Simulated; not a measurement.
# Is YAgPd in the AlB2 type a stable metal?

Question: is the lattice of YAgPd in the AlB2 type stable, and if so, what are its coupling constant and resistivity?

Method: DFT PBE, scalar-relativistic, plane waves, PAW; PAW set soft_1.

The structure was built from a prototype and need not be the compound's stable phase.

## Step 1: The structure

It takes space group P-6m2 (No. 187, hexagonal). Conventional cell: a = 4.148 Å, b = 4.148 Å, c = 4.355 Å, α = 90.00°, β = 90.00°, γ = 120.00°. Nearest to Y lie 6 Pd at 3.24 Å and 6 Ag at 3.24 Å. Nearest to Ag lie 3 Pd at 2.39 Å and 6 Y at 3.24 Å. Nearest to Pd lie 3 Ag at 2.39 Å and 6 Y at 3.24 Å. Farther neighbours are not listed.

Coordinates:

```cif
data_structure
_symmetry_space_group_name_H-M 'P 1'
_symmetry_Int_Tables_number 1
_cell_length_a 4.1480
_cell_length_b 4.1480
_cell_length_c 4.3554
_cell_angle_alpha 90.000
_cell_angle_beta 90.000
_cell_angle_gamma 120.000
_cell_volume 64.90
loop_
_atom_site_label
_atom_site_type_symbol
_atom_site_fract_x
_atom_site_fract_y
_atom_site_fract_z
_atom_site_occupancy
Y1 Y 0.00000 0.00000 0.00000 1
Ag2 Ag 0.33333 0.66667 0.50000 1
Pd3 Pd 0.66667 0.33333 0.50000 1
```

## Step 2: Rough relaxation

The start is far from rest, so a relaxation with loose thresholds does the first part.

File input.yaml:

```yaml
crystal:
  lattice:
    - [4.14802, 0.0, 0.0]
    - [-2.07401, 3.59229, 0.0]
    - [0.0, 0.0, 4.35542]
  atoms:
    - { symbol: "Y", position: [0.0, 0.0, 0.0] }
    - { symbol: Ag, position: [0.33333333, 0.66666667, 0.5] }
    - { symbol: Pd, position: [0.66666667, 0.33333333, 0.5] }
kpoints:
  mp_grid: { grid: [6, 6, 6] }
hamiltonian:
  xc: pbe
  pseudopotentials: { kind: paw, paw: { folder: soft_1 } }
scf:
  occupations: { method: gaussian, width: 0.1 }
output:
  forces: true
  stress: true
  eigenvalues: true
relax:
  adjacent_minimum: "off"
  f_tol: 0.05
  max_steps: 80
  cell: { stress_tol: 0.5 }
```

Started as:

```
$ dft run input.yaml --threads 4 --pin off --max-ram 12288MiB --backend cpu --events-out ev --progress --plain --runs-dir out
```

Numbers of over 12 decimals in the logs are rounded to 6 here.

Log:

```text
The last accepted step is kept in <dir> (removed where the run ends without a failure and the disk answers)
Engine: dft, x86_64-unknown-linux-gnu
Pseudopotentials: kind: paw
Pseudopotential: Y, paw, valence charge 11, recommended cutoff 420 eV (normal), soft_1/Y.paw
Pseudopotential: Ag, paw, valence charge 19, recommended cutoff 420 eV (normal), soft_1/Ag.paw
Pseudopotential: Pd, paw, valence charge 18, recommended cutoff 420 eV (normal), soft_1/Pd.paw
Functional definition: PBE
  parameter kappa = 0.804
  parameter beta = 0.066725
  exchange = pbe_x(kappa = kappa, mu = beta*pi^2/3)
  correlation = pbe_c(beta = beta)
Crystal: 3 atoms, lattice volume = 64.900 Å³
Basis set: ecut = 420 eV, 1245 PW (Γ), exchange–correlation on 60×60×60 points (8 copies of the dense FFT grid, shifted against one another)
Bands: 29, of which v1, the nominal top of the filled ones, is band 24 counted from 1 (23 counted from 0)
Symmetry: 12 space group operations
Space group: P-6m2 (ITA 187), of the structure as read, at distance tolerance 4.0e-5 Å
k-points: 28 of 216 (time reversal used)
Non-local potential: Y, projectors of the file, l = 0: 3, l = 1: 2, l = 2: 2, l = 3: 1
Non-local potential: Ag, projectors of the file, l = 0: 3, l = 1: 2, l = 2: 2, l = 3: 1
Non-local potential: Pd, projectors of the file, l = 0: 2, l = 1: 2, l = 2: 2, l = 3: 1
PAW form: soft (Blöchl's): semilocal exchange-correlation on the pseudo side does not see the compensation charge
PAW one-centre angular grid: Y, 590 points (default); XC on 64 Gauss nodes
PAW one-centre angular grid: Ag, 590 points (default); XC on 64 Gauss nodes
PAW one-centre angular grid: Pd, 590 points (default); XC on 64 Gauss nodes
Initial density: superposition of atomic densities (chi_scale 0.1, normalization cell, long waves kept (reshape's long-wave potential 0.00 eV rms))
Initial wavefunctions: pseudopotential atomic-orbital guess
Functional: x = pbe(κ = 0.804, μ = 0.219515), c = pbe(β = 0.066725)
SCF iter   1: F=—  HF=-18425.406531 eV  |F-HF|=—  |Δ(HF+E_count)|=         —  Δρ=3.65e-1  dr2=1.75e2  ethr=3.10e-3  ⟨swp⟩=4.8  Hψ=2735  notcnv=0
preconditioner: auto → Kerker (q_TF=auto, 2.595 Å⁻¹)  [metal: Δε(μ)=0.002 eV  Ē_g=4.578 eV  σ=0.100 eV  W_gap=0.01  n_scr=20 (ndim 8)  ℏωp=22.6 eV  f_vac=0.000  D(μ)=5.16/eV (n_scr^D=70)]
SCF iter   2: F=—  HF=-18415.733708 eV  |F-HF|=—  |Δ(HF+E_count)|=    9.67e0  Δρ=1.67e-1  dr2=4.00e1  ethr=3.10e-3  ⟨swp⟩=3.0  Hψ=1898  notcnv=0  defer=4
SCF iter   3: F=—  HF=-18413.047467 eV  |F-HF|=—  |Δ(HF+E_count)|=    2.69e0  Δρ=3.78e-2  dr2=2.16e0  ethr=3.10e-3  ⟨swp⟩=2.5  Hψ=1442  notcnv=0  defer=8
SCF iter   4: F=—  HF=-18412.687277 eV  |F-HF|=—  |Δ(HF+E_count)|=   3.60e-1  Δρ=1.94e-2  dr2=4.42e-1  ethr=3.10e-3  ⟨swp⟩=2.9  Hψ=1674  notcnv=0  defer=14
SCF iter   5: F=—  HF=-18412.637326 eV  |F-HF|=—  |Δ(HF+E_count)|=   5.00e-2  Δρ=7.27e-3  dr2=9.12e-2  ethr=9.21e-4  ⟨swp⟩=2.0  Hψ=978  notcnv=0  defer=16
SCF iter   6: F=—  HF=-18412.618472 eV  |F-HF|=—  |Δ(HF+E_count)|=   1.89e-2  Δρ=1.44e-3  dr2=2.42e-3  ethr=1.90e-4  ⟨swp⟩=2.1  Hψ=1125  notcnv=0  defer=16
SCF iter   7: F=—  HF=-18412.618215 eV  |F-HF|=—  |Δ(HF+E_count)|=   2.56e-4  Δρ=4.97e-4  dr2=1.80e-4  ethr=5.05e-6  ⟨swp⟩=2.2  Hψ=1295  notcnv=0  defer=15
SCF iter   8: F=—  HF=-18412.618214 eV  |F-HF|=—  |Δ(HF+E_count)|=   1.36e-6  Δρ=2.08e-4  dr2=3.13e-5  ethr=3.74e-7  ⟨swp⟩=2.2  Hψ=1226  notcnv=0  defer=15
SCF iter   9: F=—  HF=-18412.618208 eV  |F-HF|=—  |Δ(HF+E_count)|=   6.30e-6  Δρ=6.27e-5  dr2=6.08e-6  ethr=6.52e-8  ⟨swp⟩=2.2  Hψ=1371  notcnv=0  defer=16
SCF iter  10: F=—  HF=-18412.618207 eV  |F-HF|=—  |Δ(HF+E_count)|=   1.10e-6  Δρ=1.04e-5  dr2=1.30e-7  ethr=1.27e-8  ⟨swp⟩=2.2  Hψ=1085  notcnv=0  defer=16
SCF iter  11: F=-18412.618207 eV  HF=-18412.618207 eV  |F-HF|=4.35e-9  |Δ(HF+E_count)|=  2.62e-10  Δρ=2.59e-6  dr2=8.71e-9  ethr=2.08e-10  ⟨swp⟩=7.2  Hψ=3018  notcnv=0
SCF 1 converged in 11 iterations: F = -18412.618207 eV  dr2 = 8.71e-9
  greatest PAW one-centre occupation: 1.002 electrons in one spin orbital (limit 2), on the Ag atom at site 1 (counted from 0), in its partial waves of l = 0
relax step   1: F+E_penalty+E_count = -18412.61820658 eV  Δ(F+E_penalty+E_count) = +0.000e0 eV  max|allowed force component| = 3.701e-17 eV/Å  Δτ_max = 0.0000 Å  P = +11.481 GPa  Ω = 64.900 Å³  (11 SCF iters, dr2 threshold 1.00e-7 eV, accepted)
Crystal: 3 atoms, lattice volume = 68.805 Å³
Basis set: ecut = 420 eV, 1329 PW (Γ), exchange–correlation on 60×60×60 points (8 copies of the dense FFT grid, shifted against one another)
Initial density: handed on by an earlier stage of this run
Initial wavefunctions: those handed on with the density
iter 1 solved again at ethr=3.85e-4 eV; its pass at ethr=3.10e-3 eV (dr2=1.85e-1 eV) is discarded
SCF iter   1: F=—  HF=-18413.292627 eV  |F-HF|=—  |Δ(HF+E_count)|=         —  Δρ=1.15e-2  dr2=1.86e-1  ethr=3.85e-4  ⟨swp⟩=1.0  Hψ=4320  notcnv=0
preconditioner: auto → Resta (q_TF=auto, 2.569 Å⁻¹)  ε∞=7.4  [insulator: Δε(μ)=0.225 eV  Ē_g=9.715 eV  σ=0.100 eV  W_gap=0.52  n_scr=20 (ndim 8)  ℏωp=24.5 eV  f_vac=0.000  D(μ)=2.04/eV (n_scr^D=20)  ε∞_Penn≈7.4]
SCF iter   2: F=—  HF=-18413.266610 eV  |F-HF|=—  |Δ(HF+E_count)|=   2.60e-2  Δρ=4.99e-3  dr2=3.81e-2  ethr=3.85e-4  ⟨swp⟩=1.2  Hψ=818  notcnv=0
SCF iter   3: F=—  HF=-18413.258988 eV  |F-HF|=—  |Δ(HF+E_count)|=   7.62e-3  Δρ=1.15e-3  dr2=2.17e-3  ethr=7.93e-5  ⟨swp⟩=1.8  Hψ=946  notcnv=0
SCF iter   4: F=—  HF=-18413.258629 eV  |F-HF|=—  |Δ(HF+E_count)|=   3.59e-4  Δρ=3.19e-4  dr2=6.31e-5  ethr=4.52e-6  ⟨swp⟩=2.0  Hψ=1074  notcnv=0
SCF iter   5: F=—  HF=-18413.258653 eV  |F-HF|=—  |Δ(HF+E_count)|=   2.32e-5  Δρ=9.61e-5  dr2=6.51e-6  ethr=1.31e-7  ⟨swp⟩=2.1  Hψ=1197  notcnv=0
SCF iter   6: F=—  HF=-18413.258652 eV  |F-HF|=—  |Δ(HF+E_count)|=   5.10e-7  Δρ=3.30e-5  dr2=8.89e-7  ethr=1.36e-8  ⟨swp⟩=2.0  Hψ=1426  notcnv=0
SCF iter   7: F=-18413.258652 eV  HF=-18413.258652 eV  |F-HF|=8.07e-8  |Δ(HF+E_count)|=   4.20e-8  Δρ=9.29e-6  dr2=9.96e-8  ethr=6.25e-10  ⟨swp⟩=5.1  Hψ=3101  notcnv=0
SCF 2 converged in 7 iterations: F = -18413.258652 eV  dr2 = 9.96e-8
relax step   2: F+E_penalty+E_count = -18413.25865195 eV  Δ(F+E_penalty+E_count) = -6.404e-1 eV  max|allowed force component| = 9.406e-17 eV/Å  Δτ_max = 0.0000 Å  P = +1.397 GPa  Ω = 68.805 Å³  energy of the carried Pulay correction = -1.325e-3 eV  (7 SCF iters, dr2 threshold 3.00e-7 eV, accepted)
Crystal: 3 atoms, lattice volume = 67.742 Å³
Basis set: ecut = 420 eV, 1339 PW (Γ), exchange–correlation on 60×60×60 points (8 copies of the dense FFT grid, shifted against one another)
iter 1 solved again at ethr=6.63e-5 eV; its pass at ethr=3.10e-3 eV (dr2=3.18e-2 eV) is discarded
SCF iter   1: F=—  HF=-18413.498092 eV  |F-HF|=—  |Δ(HF+E_count)|=         —  Δρ=5.37e-3  dr2=3.15e-2  ethr=6.63e-5  ⟨swp⟩=1.1  Hψ=3874  notcnv=0
preconditioner: auto → Kerker (q_TF=auto, 2.576 Å⁻¹)  [metal: Δε(μ)=0.103 eV  Ē_g=9.541 eV  σ=0.100 eV  W_gap=0.46  n_scr=20 (ndim 8)  ℏωp=24.7 eV  f_vac=0.000  D(μ)=1.97/eV (n_scr^D=20)]
SCF iter   2: F=—  HF=-18413.494707 eV  |F-HF|=—  |Δ(HF+E_count)|=   3.39e-3  Δρ=2.65e-3  dr2=8.21e-3  ethr=6.55e-5  ⟨swp⟩=1.0  Hψ=812  notcnv=0
SCF iter   3: F=—  HF=-18413.493546 eV  |F-HF|=—  |Δ(HF+E_count)|=   1.16e-3  Δρ=6.95e-4  dr2=7.35e-4  ethr=1.71e-5  ⟨swp⟩=1.6  Hψ=846  notcnv=0
SCF iter   4: F=—  HF=-18413.493478 eV  |F-HF|=—  |Δ(HF+E_count)|=   6.81e-5  Δρ=1.96e-4  dr2=4.25e-5  ethr=1.53e-6  ⟨swp⟩=2.0  Hψ=1026  notcnv=0
SCF iter   5: F=—  HF=-18413.493444 eV  |F-HF|=—  |Δ(HF+E_count)|=   3.36e-5  Δρ=5.30e-5  dr2=3.64e-6  ethr=8.85e-8  ⟨swp⟩=2.1  Hψ=1121  notcnv=0
SCF iter   6: F=-18413.493443 eV  HF=-18413.493443 eV  |F-HF|=1.37e-7  |Δ(HF+E_count)|=   7.21e-7  Δρ=1.56e-5  dr2=2.13e-7  ethr=6.25e-10  ⟨swp⟩=3.7  Hψ=3272  notcnv=0
SCF 3 converged in 6 iterations: F = -18413.493443 eV  dr2 = 2.13e-7
relax step   3: F+E_penalty+E_count = -18413.49344317 eV  Δ(F+E_penalty+E_count) = -2.348e-1 eV  max|allowed force component| = 2.930e-17 eV/Å  Δτ_max = 0.0000 Å  P = +0.431 GPa  Ω = 67.742 Å³  energy of the carried Pulay correction = -1.128e-3 eV  (6 SCF iters, dr2 threshold 3.00e-7 eV, accepted)
[...]
relax step   4: F+E_penalty+E_count = -18413.62658497 eV  Δ(F+E_penalty+E_count) = -1.331e-1 eV  max|allowed force component| = 5.715e-17 eV/Å  Δτ_max = 0.0000 Å  P = +0.505 GPa  Ω = 66.176 Å³  energy of the carried Pulay correction = -7.646e-4 eV  (6 SCF iters, dr2 threshold 3.00e-7 eV, accepted)
[...]
relax step   5: F+E_penalty+E_count = -18413.73378984 eV  Δ(F+E_penalty+E_count) = -1.072e-1 eV  max|allowed force component| = 5.397e-17 eV/Å  Δτ_max = 0.0000 Å  P = +0.489 GPa  Ω = 64.582 Å³  energy of the carried Pulay correction = -3.839e-4 eV  (6 SCF iters, dr2 threshold 3.00e-7 eV, accepted)
[...]
relax step   6: F+E_penalty+E_count = -18413.76542440 eV  Δ(F+E_penalty+E_count) = -3.163e-2 eV  max|allowed force component| = 2.467e-17 eV/Å  Δτ_max = 0.0000 Å  P = +0.485 GPa  Ω = 62.934 Å³  energy of the carried Pulay correction = +3.113e-5 eV  (6 SCF iters, dr2 threshold 3.00e-7 eV, accepted)
[...]
relax step   7: F+E_penalty+E_count = -18413.77129405 eV  Δ(F+E_penalty+E_count) = -5.870e-3 eV  max|allowed force component| = 2.776e-17 eV/Å  Δτ_max = 0.0000 Å  P = +0.042 GPa  Ω = 63.749 Å³  energy of the carried Pulay correction = -1.950e-4 eV  (7 SCF iters, dr2 threshold 3.00e-7 eV, accepted)
Basis set: ecut = 420 eV, 1277 PW (Γ), exchange–correlation on 64×64×48 points (8 copies of the dense FFT grid, shifted against one another)
Initial wavefunctions: pseudopotential atomic-orbital guess (no wavefunctions were taken with the density)
iter 1 solved again at ethr=5.03e-8 eV; its pass at ethr=3.10e-3 eV (dr2=2.41e-5 eV) is discarded
SCF iter   1: F=—  HF=-18413.776371 eV  |F-HF|=—  |Δ(HF+E_count)|=         —  Δρ=4.87e-4  dr2=1.93e-5  ethr=5.03e-8  ⟨swp⟩=3.0  Hψ=4909  notcnv=0
preconditioner: auto → Kerker (q_TF=auto, 2.602 Å⁻¹)  [metal: Δε(μ)=0.027 eV  Ē_g=9.724 eV  σ=0.100 eV  W_gap=0.15  n_scr=20 (ndim 8)  ℏωp=25.5 eV  f_vac=0.000  D(μ)=2.22/eV (n_scr^D=20)]
SCF iter   2: F=—  HF=-18413.776551 eV  |F-HF|=—  |Δ(HF+E_count)|=   1.80e-4  Δρ=2.38e-4  dr2=3.93e-6  ethr=4.02e-8  ⟨swp⟩=2.0  Hψ=1449  notcnv=0
SCF iter   3: F=—  HF=-18413.776599 eV  |F-HF|=—  |Δ(HF+E_count)|=   4.73e-5  Δρ=5.58e-5  dr2=4.82e-7  ethr=8.19e-9  ⟨swp⟩=2.1  Hψ=1070  notcnv=0
SCF iter   4: F=—  HF=-18413.776601 eV  |F-HF|=—  |Δ(HF+E_count)|=   2.27e-6  Δρ=3.78e-6  dr2=6.69e-9  ethr=1.00e-9  ⟨swp⟩=2.0  Hψ=1073  notcnv=0
iter 5 did not close the SCF: its close was put off for the readings that it lacked (scf_convergence_deferred on its scf_iter line)
SCF iter   5: F=-18413.776601 eV  HF=-18413.776601 eV  |F-HF|=7.28e-10  |Δ(HF+E_count)|=   4.17e-9  Δρ=1.66e-6  dr2=1.22e-9  ethr=1.39e-11  ⟨swp⟩=2.0  Hψ=1364  notcnv=0
SCF iter   6: F=-18413.776601 eV  HF=-18413.776601 eV  |F-HF|=1.09e-11  |Δ(HF+E_count)|=  1.93e-10  Δρ=3.26e-7  dr2=1.06e-10  ethr=2.54e-12  ⟨swp⟩=2.0  Hψ=2833  notcnv=0
SCF 8 converged in 6 iterations: F = -18413.776601 eV  dr2 = 1.06e-10
relax step   8: F+E_penalty+E_count = -18413.77660100 eV  Δ(F+E_penalty+E_count) = -5.307e-3 eV  max|allowed force component| = 2.930e-17 eV/Å  Δτ_max = 0.0000 Å  P = +0.221 GPa  Ω = 63.749 Å³  stress off target by 4.87e-1 GPa  SCF on the basis re-selected at this cell (its energy is not comparable with the rows above)  (6 SCF iters)
basis re-selected at this cell: Δ(F+E_penalty+E_count) = -5.307e-3 eV, ΔP = +0.179 GPa vs the last step (what re-selecting the basis moved, of the pressure what is left beyond the Pulay correction that the steps carried, after the strain that the cell walked since its last selection, with what the two solves' SCF thresholds leave and, on support functions, any second-order correction that the steps lacked; it is no measure of the basis error at this ecutwfc). The dense FFT grid was sized anew with the basis: this SCF ran on 32×32×24 points, the steps before it on 30×30×30, so part of this shift can come from that change (see relax.cell in the input reference). [rest of the remark cut]
SCF converged after 6 iterations
Free energy (F): -18413.776601 eV
Harris-Foulkes:  -18413.776601 eV  (|F-HF|=1.09e-11)
Internal energy: -18413.765526 eV  (E = F + TS)
E sigma→0 (E₀):  -18413.771064 eV
Entropy (-TS):   -0.011075 eV (-3.692 meV/atom)
Fermi energy:    14.172932 eV
--- Per-component energies (eV) ---
  E_band       = -613.667872
  E_kinetic    = 1233.880479
  E_local      = -5652.593746  (includes V_loc(G=0)·N_el)
  E_nonlocal   = 426.967868
  E_hartree    = 2463.836045
  E_xc         = -477.420009
  E_vxc        = -583.480895  (∫ρ·V_xc dr)
  E_paw        = -10582.005351  (= ΣΔE_a)
  E_vpaw       = -966.114681  (= ΣTr[D̂ρ^β])
  E_aug_tail   = 0.000630  (compensation charges beyond the density's cutoff)
  E_ewald      = -5826.431441
  E_smearing   = -0.011075  (= −TS)
  E_closure    = 0.000000  (closes the sum)
  Σ components = -18413.776601   (vs F -18413.776601, Δ=0.00e0)
--- Forces (eV/Å), atoms counted from 1 ---
  atom   1  Y      0.00000000     0.00000000     0.00000000
  atom   2  Ag     0.00000000    -0.00000000     0.00000000
  atom   3  Pd     0.00000000    -0.00000000     0.00000000
  max |Σ_I F_I| component: 2.31e-17 eV/Å
--- Stress (GPa, compression-positive) ---
        0.486897       0.000000       0.000000
        0.000000       0.486897       0.000000
        0.000000       0.000000      -0.310329
  P = ⅓ Tr σ = 0.2212 GPa (2.212 kbar)
--- Band table (eV; the first three rows and the last of 28) ---
  k-point 0: bands = [... 20 lower, 11.2497, 12.0795, 12.0795, 14.5204, 14.5204, 14.7076, 18.0949, 18.0949, ... 1 higher]
  k-point 1: bands = [... 20 lower, 11.5177, 11.9375, 11.9375, 15.1097, 15.1097, 15.1558, 17.4768, 17.4768, ... 1 higher]
  k-point 2: bands = [... 20 lower, 11.7127, 11.7127, 12.0582, 14.8630, 16.4045, 16.4045, 16.7932, 16.7932, ... 1 higher]
  k-point 27: bands = [... 20 lower, 11.8157, 12.4466, 12.6136, 13.5931, 14.6061, 14.8268, 15.4415, 18.1869, ... 1 higher]
--- Relaxed structure (7 steps of the walk, 7 accepted, 1 SCFs on fresh bases) ---
  F+E_penalty+E_count = -18413.77660100 eV   max|allowed force component| = 2.930e-17 eV/Å   (the final SCF, on the basis selected at the relaxed cell)
  cell:  # Å, volume = 63.7491 Å³
    - [4.636227, 0.0, 0.0]
    - [-2.318113, 4.015090, 0.0]
    - [0.0, 0.0, 3.424634]
  atoms:
    - { symbol: Y, position: [0, 0, 0.0] }
    - { symbol: Ag, position: [0.333333, 0.666667, 0.5] }
    - { symbol: Pd, position: [0.666667, 0.333333, 0.5] }
```

Wall time 14 s (4 threads of Intel Xeon Platinum 8375C at 2.90GHz (Ice Lake), shared host); peak memory 0.54 GiB; 51 s of CPU time.

Relaxation path:

```csv
step,energy less that of the first step (eV),largest force component (eV/Å),pressure (GPa),volume (Å³)
1,0.0000,0.0000,11.48,64.90
2,-0.6404,0.0000,1.40,68.81
3,-0.8752,0.0000,0.43,67.74
4,-1.0084,0.0000,0.50,66.18
5,-1.1156,0.0000,0.49,64.58
6,-1.1472,0.0000,0.49,62.93
7,-1.1531,0.0000,0.04,63.75
8*,-1.1584,0.0000,0.22,63.75
```

Relaxation steps marked * repeat the geometry before them on a plane-wave basis chosen anew for their cell, so energy and pressure can jump there.

The run keeps the 12 symmetry operations that it works with, so distortions that break them were not tested.

```csv
cell as run,before,after,change
a (Å),4.148,4.636,+11.8 %
b (Å),4.148,4.636,+11.8 %
c (Å),4.355,3.425,-21.4 %
volume (Å³/atom),21.63,21.25,-1.8 %
```

The relaxed structure:

```xyz
3
Lattice="4.6362 0.0000 0.0000 -2.3181 4.0151 0.0000 0.0000 0.0000 3.4246" Properties=species:S:1:pos:R:3 pbc="T T T"
Y     0.0000    0.0000    0.0000
Ag    0.0000    2.6767    1.7123
Pd    2.3181    1.3384    1.7123
```

This step gave:

| Quantity | Value |
| --- | --- |
| pressure | 0.2212 GPa |
| volume per atom | 21.25 Å³/atom |
| metallic on mesh | yes |
| gap on the k-mesh | 0 eV |

The largest force is now zero by symmetry and the largest stress component 0.49 GPa.

## Step 3: Relaxing cell and atoms

The structure is brought to rest under this functional.

input.yaml, the sections that differ from step 2:

```yaml
crystal:
  lattice:
    - [4.6362267002, 0.0, 0.0]
    - [-2.3181133501, 4.0150901001, 0.0]
    - [0.0, 0.0, 3.4246336168]
  atoms:
    - { symbol: "Y", position: [0.0, 0.0, 0.0] }
    - { symbol: Ag, position: [0.3333333333, 0.6666666667, 0.5] }
    - { symbol: Pd, position: [0.6666666667, 0.3333333333, 0.5] }
kpoints:
  mp_grid: { grid: [9, 9, 8] }
relax:
  adjacent_minimum: "off"
  f_tol: 0.005
  max_steps: 80
  cell: { stress_tol: 0.05 }
# hamiltonian, scf, output: as in step 2
```

Log:

```text
[the first part of the log is left out]
  E_vxc        = -583.466338  (∫ρ·V_xc dr)
  E_paw        = -10581.987995  (= ΣΔE_a)
  E_vpaw       = -966.077426  (= ΣTr[D̂ρ^β])
  E_aug_tail   = 0.000627  (compensation charges beyond the density's cutoff)
  E_ewald      = -5831.081504
  E_smearing   = -0.006913  (= −TS)
  E_closure    = -0.000000  (closes the sum)
  Σ components = -18413.790497   (vs F -18413.790497, Δ=0.00e0)
[...]
--- Stress (GPa, compression-positive) ---
        0.014118       0.000000       0.000000
        0.000000       0.014118       0.000000
        0.000000       0.000000       0.012549
  P = ⅓ Tr σ = 0.0136 GPa (0.136 kbar)
--- Band table (eV; the first three rows and the last of 60) ---
[...]
--- Relaxed structure (3 steps of the walk, 3 accepted, 1 SCFs on fresh bases) ---
[...]
cell:  # Å, volume = 63.6868 Å³
    - [4.644038, 0.0, 0.0]
    - [-2.322019, 4.021855, 0.0]
    - [0.0, 0.0, 3.409789]
  atoms:
    - { symbol: Y, position: [0, 0, 0.0] }
    - { symbol: Ag, position: [0.333333, 0.666667, 0.5] }
    - { symbol: Pd, position: [0.666667, 0.333333, 0.5] }
```

Wall time 12 s (4 threads); peak memory 0.59 GiB; 47 s of CPU time.

Relaxation path:

```csv
step,energy less that of the first step (eV),largest force component (eV/Å),pressure (GPa),volume (Å³)
1,0.0000,0.0000,0.08,63.75
2,-0.0004,0.0000,-0.06,63.71
3,-0.0004,0.0000,0.01,63.69
4,-0.0004,0.0000,0.01,63.69
```

The log counts 1 steps on a newly chosen plane-wave basis, not all of them marked here; energy and pressure can jump at such steps.

```csv
"conventional cell, symmetrised",before,after,change
a (Å),4.636,4.644,+0.2 %
b (Å),4.636,4.644,+0.2 %
c (Å),3.425,3.410,-0.4 %
volume (Å³/atom),21.25,21.23,-0.1 %
```

Final coordinates:

```xyz
3
Lattice="4.6440 0.0000 0.0000 -2.3220 4.0219 0.0000 0.0000 0.0000 3.4098" Properties=species:S:1:pos:R:3 pbc="T T T"
Y     0.0000    0.0000    0.0000
Ag    0.0000    2.6812    1.7049
Pd    2.3220    1.3406    1.7049
```

Numbers from this step:

| Item | Value |
| --- | --- |
| pressure | 0.01360 GPa |
| volume per atom | 21.23 Å³/atom |

The largest force is now zero by symmetry and the largest stress component 0.014 GPa.

[end of part 1 of 3]

[Logs are printed without paths, hosts, clocks, repeated set-up lines and the standing remarks that a program may print on its own settings, such as how far it seeks lower states.]

[Hosts, paths, dates, database ids (printed as entryN), source tags and the programs' standing remarks are cut or masked in the printed files.]
